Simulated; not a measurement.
# Simulated STM of Fe monolayer on Pt(111), started antiferromagnetic, part 5 of 5

Wanted: filled- and empty-state images of Fe monolayer on Pt(111), started antiferromagnetic.

Plane-wave DFT, PBE, built-in PAW (the session's first sound run).

So far, work function, upper face (eV): step 2 (relaxing the slab, PBE) 4.65; step 3 (images and spectra, PBE) 4.66; step 4 (another functional: hamiltonian.xc = "lda") 4.98; step 5 (another functional: hamiltonian.xc = "r2scan") 4.59.

In doubt: warnings of the run leave room for a lower electronic state, so energies may not be the lowest and differences between runs may mislead.

### Step 6. Varying the input

This step: plane-wave DFT, PBE, built-in PAW; Tersoff-Hamann images.

A run with a changed input: it repeats the earlier run that gave the images with kpoints.mp_grid.grid from [12, 24, 1] to [3, 6, 1]; its output block differs too.

Input file input.yaml:

```yaml
crystal:
  lattice:
    - [5.5437171645, 0.0, 0.0]
    - [1.3859292911, 2.4004999479, 0.0]
    - [0.0, 0.0, 26.012913167]
  atoms:
    - { symbol: Pt, position: [0.33333333, 0.66666667, 0.3267607878] }
    - { symbol: Pt, position: [0.83333333, 0.66666667, 0.3267607878] }
    - { symbol: Pt, position: [0.0, 0.0, 0.4137642326] }
    - { symbol: Pt, position: [0.5, 0.0, 0.4137642326] }
    - { symbol: Pt, position: [0.164812302, 0.3345647951, 0.503558223] }
    - { symbol: Pt, position: [0.6648123018, 0.3345647953, 0.5035582229] }
    - { symbol: Pt, position: [0.3296001121, 0.6705399358, 0.5952992897] }
    - { symbol: Pt, position: [0.8296001116, 0.6705399365, 0.5952992895] }
    - { symbol: Fe, position: [0.0054256668, -0.005029961, 0.6739044969], spin: 3.0 }
    - { symbol: Fe, position: [0.505425668, -0.0050299627, 0.6739044972], spin: -3.0 }
magnetization:
  spin_polarized: true
kpoints:
  mp_grid: { grid: [3, 6, 1] }
hamiltonian:
  xc: pbe
scf:
  occupations: { method: fermi_dirac, width: 0.05 }
  convergence: { dr2_threshold: 1.0e-09 }
  n_extra_bands: 22
efield:
  axis: 3
  dipole_correction: true
  ramp_position: 0.97
  ramp_width: 0.06
output:
  band_densities: [{ e_range: [-0.5, 0] }, { e_range: [0, 0.5] }]
  write_potential: true
  write_density: true
  volumetric_format: npy
```

Launch:

```sh
> dft run input.yaml --threads 4 --pin off --max-ram 12288MiB --backend cpu --events-out ev --progress --plain --runs-dir out
```

Numbers of over 12 decimals in the logs are rounded to 6 here.

The log of the run:

```text
[...]
Crystal: 10 atoms, lattice volume = 346.172 Å³
Basis set: ecut = 420 eV, 6807 PW (Γ)
Bands: 110, of which v1, the nominal top of the filled ones, is band 88 counted from 1 (87 counted from 0)
Symmetry: 1 space group operations
k-points: 10 of 18 (time reversal used)
[...]
Starting moments: Σ|m| = 6 μB on 2 of 10 sites
[...]
SCF iter   1: F=—  HF=-109144.531077 eV  |F-HF|=—  |Δ(HF+E_count)|=         —  Δρ=3.53e-2 (↑3.53e-2 ↓3.53e-2)  dr2=6.33e1  dr2_m=1.67e-1  M=-0.000 μB ∫|m|=5.779 μB  β_m=0.30  ethr=3.10e-3  p=0.000 e·Å  D=2.27e-7 V/Å  ΔV_dip=-0.00 eV  dr2_dipole=1.46e1  V_vac-E_F(+/−)=4.89/4.89 eV  ⟨swp⟩=7.7  Hψ=9210  notcnv=0  defer=44
[...]
SCF iter  21: F=-109142.310885 eV  HF=-109142.310885 eV  |F-HF|=1.11e-9  |Δ(HF+E_count)|=  1.46e-11  Δρ=1.06e-7 (↑1.06e-7 ↓9.77e-8)  dr2=7.27e-10  dr2_m=1.21e-11  M=0.000 μB ∫|m|=6.729 μB  ethr=1.00e-12  p=0.072 e·Å  D=3.75e-2 V/Å  ΔV_dip=-0.98 eV  dr2_dipole=3.78e-10  V_vac-E_F(+/−)=4.68/5.66 eV  ⟨swp⟩=1.0  Hψ=4496  notcnv=0
SCF 1 converged in 21 iterations: F = -109142.310885 eV  dr2 = 7.27e-10
[...]
SCF converged after 21 iterations
Magnetization: 0.0000 μB (88.0000 up, 88.0000 down)
Absolute magnetization: 6.7289 μB (∫|ρ↑−ρ↓|, with the PAW one-centre terms)
[...]
Per-site moments (μB) at R_I (Å): [(-0.012768, 1.143392), (0.012769, 1.143392), (0.020391, 1.143392), (-0.020391, 1.143392), (0.041431, 1.143392), (-0.041431, 1.143392), (-0.052589, 1.059994), (0.052589, 1.059994), (2.967005, 1.059994), (-2.967005, 1.059994)]
Free energy (F): -109142.310885 eV
[...]
Internal energy: -109142.175121 eV  (E = F + TS)
E sigma→0 (E₀):  -109142.243003 eV
Entropy (-TS):   -0.135764 eV (-13.576 meV/atom)
Fermi energy:    6.432262 eV
Dipole field:    D = 0.037464 V/Å  (p = 0.071671 e·Å, saw-weighted, corrected)
Work function:   Φ+ = 4.6806 eV   Φ− = 5.6551 eV
[...]
--- Band table (eV; the first three rows and the last of 20) ---
  k-point 0 ↑: bands = [... 84 lower, 6.2052, 6.3451, 6.3670, 6.4522, 6.6277, 6.6546, 6.7521, 6.7959, ... 18 higher]
  k-point 1 ↑: bands = [... 84 lower, 5.6882, 5.9583, 6.1084, 6.3172, 6.3940, 6.6228, 6.6852, 6.9392, ... 18 higher]
  k-point 2 ↑: bands = [... 84 lower, 6.0934, 6.1298, 6.3621, 6.4747, 6.5072, 6.6820, 6.8818, 7.0253, ... 18 higher]
  k-point 9 ↓: bands = [... 84 lower, 5.7553, 5.8030, 5.9118, 6.0718, 6.0887, 6.1433, 6.1620, 6.3246, ... 18 higher]
--- Band densities, each state counted as filled ---
  window                                       electrons  max residual (eV)  cut levels
  e_range: [-0.5, 0]                 4.111111 + 4.111111             2.4e-6           0
  e_range: [0, 0.5]                  3.166667 + 3.166667             8.3e-6           0
```

The job ended after 60 s (4 threads of Arm Neoverse V1, shared host; peak memory 1.5 GiB; 3.9 min of CPU time).

```tsv
quantity	this run	earlier run	difference
work function, upper face (eV)	4.681	4.661	0.019
work function, lower face (eV)	5.655	5.710	-0.055
dipole along the normal (e·Å)	0.07167	0.07714	-0.0055
decay constant at -0.5 V (Å⁻¹)	1.152	1.164	-0.011
corrugation at -0.5 V, setpoint from 3.5 Å (Å)	0.002488	0.007492	-0.0050
corrugation at -0.5 V, setpoint from 3.5 Å, polarised tip (Å)	0.09726	0.1146	-0.017
decay constant at +0.5 V (Å⁻¹)	1.050	1.098	-0.048
corrugation at +0.5 V, setpoint from 3.5 Å (Å)	0.03423	0.03178	0.0024
```

What moves beyond 0.01 in its unit (for the dipole 0.5 % and 5e-5 e·Å, for corrugations under 0.1 Å a tenth of their size): dipole along the normal (-0.00546 e·Å), work function, lower face (-0.0549 eV), decay constant at +0.5 V (-0.0475 Å⁻¹), work function, upper face (+0.0194 eV) and corrugation at -0.5 V, setpoint from 3.5 Å, polarised tip (-0.0173 Å), among others.

The change shows in the results, which are not taken further.

### Step 7. The same run with other settings

An input spoilt on purpose, to show how the run answers: it repeats the earlier run that gave the images with crystal.lattice to [[10.47610702, -0.0, 0.0], [2.61902675, 4.5362874, 0.0], [0.0, 0.0, 49.15728095]], and scf.max_iter set to 75; its output block differs too.

The cell differs from the one that the last finished run ended in (a 5.544 → 10.476 Å, b 2.772 → 5.238 Å, c 26.013 → 49.157 Å).

Edit input.yaml of step 6 so:

```diff
@@ -2,5 +2,5 @@
   lattice:
-    - [5.5437171645, 0.0, 0.0]
-    - [1.3859292911, 2.4004999479, 0.0]
-    - [0.0, 0.0, 26.012913167]
+    - [10.47610702, 0.0, 0.0]
+    - [2.61902675, 4.5362874, 0.0]
+    - [0.0, 0.0, 49.15728095]
   atoms:
@@ -19,3 +19,3 @@
 kpoints:
-  mp_grid: { grid: [3, 6, 1] }
+  mp_grid: { grid: [12, 24, 1] }
 hamiltonian:
@@ -26,2 +26,3 @@
   n_extra_bands: 22
+  max_iter: 75
 efield:
```

The log of the run:

```text
scf.n_extra_bands = 22 over 88 filled bands (N_el = 176.0): the run solves 110 bands
Engine: dft, aarch64-unknown-linux-gnu
Pseudopotentials: kind: paw
Pseudopotential: Pt, paw, valence charge 18, recommended cutoff 420 eV (normal), Pt.paw
Pseudopotential: Fe, paw, valence charge 16, recommended cutoff 420 eV (normal), Fe.paw
Functional definition: PBE
  parameter kappa = 0.804
  parameter beta = 0.066725
  exchange = pbe_x(kappa = kappa, mu = beta*pi^2/3)
  correlation = pbe_c(beta = beta)
name one with --spill-dir DIR, on a local disk that has 16.69 GiB free on top of a fifth of its size, which is kept free (a 1 TiB disk: 221.49 GiB free)
with nothing else changed it takes a maximum of at least 22.98 GiB, with nothing to spare, and 25.28 GiB leaves up to a tenth: --max-ram 25.28GiB where that set the maximum, else more of the term that did, and with no share typed, where 25.28 GiB is over 0.88 of the host's memory or its container's limit, a share of 0.88 or more that holds the maximum too (--max-ram-frac F), where one does; The budget is ten eleventh [...]
```

Wall time 2.3 s (4 threads); peak memory 0.66 GiB.

The input was rejected at the start.

The fault put into the input: a lattice typed in bohr.

### Step 8. What came out

- work function: 4.66 eV
- filled states, sample bias -0.1 V, setpoint the mean density at 3.5 Å: corrugation 0.020 Å, highest over Pt
- filled states, sample bias -0.5 V, setpoint the mean density at 3.5 Å: corrugation 0.0075 Å, too flat to name a site
- filled states, sample bias -1 V, setpoint the mean density at 3.5 Å: corrugation 0.0044 Å, too flat to name a site
- empty states, sample bias +0.1 V, setpoint the mean density at 3.5 Å: corrugation 0.056 Å, highest over Pt
- empty states, sample bias +0.5 V, setpoint the mean density at 3.5 Å: corrugation 0.032 Å, highest over Pt
- empty states, sample bias +1 V, setpoint the mean density at 3.5 Å: corrugation 0.014 Å, highest over Fe

**Reading.** The bright spots lie over Pt in the filled states and over Pt or, by bias and height, over Fe in the empty states, with corrugations from 0.0044 to 0.056 Å. Between 3 and 5 Å the density falls as exp(−2κz) with κ from 1.06 to 1.22 Å⁻¹, so the current drops by a factor of 8.3 to 12 per ångström. A spin-polarised tip changes the corrugation; over all biases run the largest change is from 0.014 to 0.15 Å. Atoms of opposite moment, alike to a plain tip, then look different. Windows of 0.1 eV or less hold few states of the mesh, so their images are sensitive to sampling. The Tersoff-Hamann model takes an s-wave tip and leaves out forces between tip and sample. The in-plane cell was held at the value typed in, not relaxed. The program found another magnetic order that lies lower in at least one run, so the order shown is not the ground state. Spin-orbit coupling is left out, which matters for the bands of elements this heavy. The program flags that a lower electronic or magnetic state may exist in some of these runs, so differences between them are in doubt.

[Logs are printed without paths, hosts, clocks, repeated set-up lines and the standing remarks that a program may print on its own settings, such as how far it seeks lower states.]

[Hosts, paths, dates, database ids (printed as entryN), source tags and the programs' standing remarks are cut or masked in the printed files.]
